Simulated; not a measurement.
# What other settings do to the phonons of (CaO)2(CdO)1 [001] superlattice, started as rocksalt type

Which inputs matter for the phonons of (CaO)2(CdO)1 [001] superlattice, started as rocksalt type, and which break the run?

Method: DFT PBEsol, scalar-relativistic, plane waves, PAW.

This is a report of a sequence of runs, with most program output left out.

The structure was built from a prototype and need not be the compound's stable phase.

## Step 1: The structure

It takes space group I4/mmm (No. 139, tetragonal). Conventional cell: a = 3.358 Å, b = 3.358 Å, c = 14.140 Å, α = 90.00°, β = 90.00°, γ = 90.00°. Nearest to Ca lie 6 O at 2.32 to 2.39 Å. Nearest to Cd lie 6 O at 2.37 Å. Nearest to O lie 1 Cd at 2.37 Å and 5 Ca at 2.37 to 2.39 Å. Nearest to O lie 2 Ca at 2.32 Å and 4 Cd at 2.37 Å. Farther neighbours and most contacts between anions are not listed.

## Step 2: Modes at Γ

The cell comes from relaxations at this level that are not shown. The zone centre is the only wavevector solved here; it holds the modes that light can see, as far as symmetry allows. The response to a homogeneous field gives the Born charges and the dielectric tensor, and its change with displacement the Raman tensors.

input.yaml

```yaml
crystal:
  lattice:
    - [2.3744069779, 2.3744069779, 0.0]
    - [-2.3744069779, 2.3744069779, 0.0]
    - [2.3744069779, 0.0, 7.0701287056]
  atoms:
    - { symbol: Ca, position: [0.0028221207, -0.0028221207, -0.0056442414] }
    - { symbol: Ca, position: [0.3305112126, 0.6694887874, 0.3389775747] }
    - { symbol: Cd, position: [0.6666666667, 0.3333333333, 0.6666666667] }
    - { symbol: O, position: [0.4992665237, 0.5007334763, 0.0014669527] }
    - { symbol: O, position: [0.8340668097, 0.1659331903, 0.3318663807] }
    - { symbol: O, position: [0.1666666667, 0.8333333333, 0.6666666667] }
kpoints:
  mp_grid: { grid: [8, 8, 8] }
hamiltonian:
  xc: pbesol
scf:
  occupations: { method: fixed }
output:
  eigenvalues: true
phonons:
  method: dfpt
  dielectric: true
  rigid_motions: translations
  raman: true
```

The run is started by

```sh
dft run input.yaml --threads 8 --pin off --max-ram 14336MiB --backend cpu --events-out ev --progress --plain --runs-dir out
```

It took 7 min on 8 threads of Intel Xeon 6975P-C (Granite Rapids), shared host; peak memory 4.2 GiB.

Numbers from this step:

| Property | Result |
| --- | --- |
| gap on the k-mesh | 1.632 eV |
| volume per atom | 13.29 Å³ |
| sum-rule residual before enforcement | 8.01e-5 eV/Å² |
| miss of the charge sum rule | 0.007085 e |
| estimated error of the dielectric tensor | 0.01444 |
| estimated error of the Born charges | 0.02263 e |
| point group | 4/mmm |
| highest optical mode at the zone centre (no LO-TO term) | 439.5 cm⁻¹ |
| lowest optical zone-centre mode | 113.3 cm⁻¹ |
| mean high-frequency dielectric constant | 4.663 |
| largest Born charge (third of the trace) | -2.426 e |
| mean static dielectric constant | 17.00 |
| top of the zone-centre spectrum with the field | 532.9 cm⁻¹ |

Without the LO-TO term. Patterns of degenerate modes are one choice out of their space. The modes at Γ (shares of kinetic energy by element, %):

| mode | frequency (cm⁻¹) | symmetry | Ca % | Cd % | O % |
| --- | --- | --- | --- | --- | --- |
| 1 | 0.0 | acoustic | 33 | 47 | 20 |
| 2 | 0.0 | acoustic | 33 | 47 | 20 |
| 3 | 0.0 | acoustic | 33 | 47 | 20 |
| 4 | 113.3 | Eu | 39 | 49 | 12 |
| 5 | 113.3 | Eu | 39 | 49 | 12 |
| 6 | 163.0 | Eg | 82 | 0 | 18 |
| 7 | 163.0 | Eg | 82 | 0 | 18 |
| 8 | 183.4 | A2u | 25 | 53 | 22 |
| 9 | 251.5 | Eu | 11 | 4 | 84 |
| 10 | 251.5 | Eu | 11 | 4 | 84 |
| 11 | 267.6 | A1g | 83 | 0 | 17 |
| 12 | 300.2 | A2u | 41 | 0 | 59 |
| 13 | 309.9 | Eg | 18 | 0 | 82 |
| 14 | 309.9 | Eg | 18 | 0 | 82 |
| 15 | 310.0 | Eu | 16 | 0 | 83 |
| 16 | 310.0 | Eu | 16 | 0 | 83 |
| 17 | 434.4 | A1g | 17 | 0 | 83 |
| 18 | 439.5 | A2u | 0 | 0 | 99 |

Displacements in mode 5 (113.3 cm⁻¹), the largest set to 1:
```
Ca1  0.13 -1.00  0.00
Ca2  0.13 -1.00  0.00
Cd3 -0.12  0.94  0.00
O4   0.11 -0.87  0.00
O5   0.11 -0.87  0.00
O6  -0.02  0.16  0.00
```

Displacements in mode 10 (251.5 cm⁻¹), the largest set to 1:
```
Ca1  0.00 -0.17  0.00
Ca2  0.00 -0.17  0.00
Cd3  0.00 -0.09  0.00
O4  -0.01  0.25  0.00
O5  -0.01  0.25  0.00
O6  -0.02  1.00  0.00
```

Before it was imposed, the acoustic sum rule was missed by 8.0e-5 eV/Å² and the charge sum rule by 0.0071 e. Small misses are needed for a sound result but don't prove that mesh and cutoff are converged. The lowest optical mode is real, 113 cm⁻¹.

## Step 3: Test: Raman on, field off

The change under test: Raman on, field off. Against the base run the input also has a cap on SCF iterations.

Changes to input.yaml since step 2:

```diff
@@ -18,2 +18,3 @@
   occupations: { method: fixed }
+  max_iter: 100
 output:
@@ -22,4 +23,3 @@
   method: dfpt
-  dielectric: true
-  rigid_motions: translations
+  dielectric: false
   raman: true
```

Run time: 0.04 s. Hardware: 8 threads; peak memory 0.037 GiB.

The input was rejected at the start.

The program's message: “Error: invalid value for `phonons.raman`: set without dielectric: true under method: dfpt — Raman tensors are formed of the response to a field; remove raman, or set dielectric: true”

The fault put into the input: Raman tensors without the field response.

## Step 4: Test: symmetry off

The change under test: symmetry off. The result should not change, only the cost. Against the base run the input also has no field response and no Raman tensors.

Changes to input.yaml since step 3:

```diff
@@ -12,2 +12,3 @@
     - { symbol: O, position: [0.1666666667, 0.8333333333, 0.6666666667] }
+  symmetry: { detect: false }
 kpoints:
@@ -18,3 +19,2 @@
   occupations: { method: fixed }
-  max_iter: 100
 output:
@@ -23,3 +23 @@
   method: dfpt
-  dielectric: false
-  raman: true
```

The job ended after 3.2 min (8 threads; peak memory 2.4 GiB).

This step gave:

```yaml
sum_rule_residual_before_enforcement: 2.21e-4 eV/Å²
```

Without the LO-TO term. Patterns of degenerate modes are one choice out of their space. Modes at Γ, with each element's share of the kinetic energy:

(Unchanged from step 2.)

With symmetry off the modes at Γ move by less than 0.1 cm⁻¹.

## Step 5: Results

```
highest optical mode at the zone centre (no LO-TO term), base         : 440 cm⁻¹
lowest optical zone-centre mode, base                                 : 113 cm⁻¹
highest optical mode at the zone centre (no LO-TO term), symmetry off : 440 cm⁻¹
lowest optical zone-centre mode, symmetry off                         : 113 cm⁻¹
```

In words: With Raman on, field off the run was refused at the start: Raman tensors without the field response. With symmetry off the modes at Γ move by less than 0.1 cm⁻¹. The starting cell was built on a prototype and not taken from a measurement, so the phase need not exist. These are harmonic frequencies at zero temperature: anharmonic shifts, linewidths and thermal expansion are left out.

[Logs are printed without paths, hosts, clocks, repeated set-up lines and the standing remarks that a program may print on its own settings, such as how far it seeks lower states.]

[Hosts, paths, dates, database ids (printed as entryN), source tags and the programs' standing remarks are cut or masked in the printed files.]
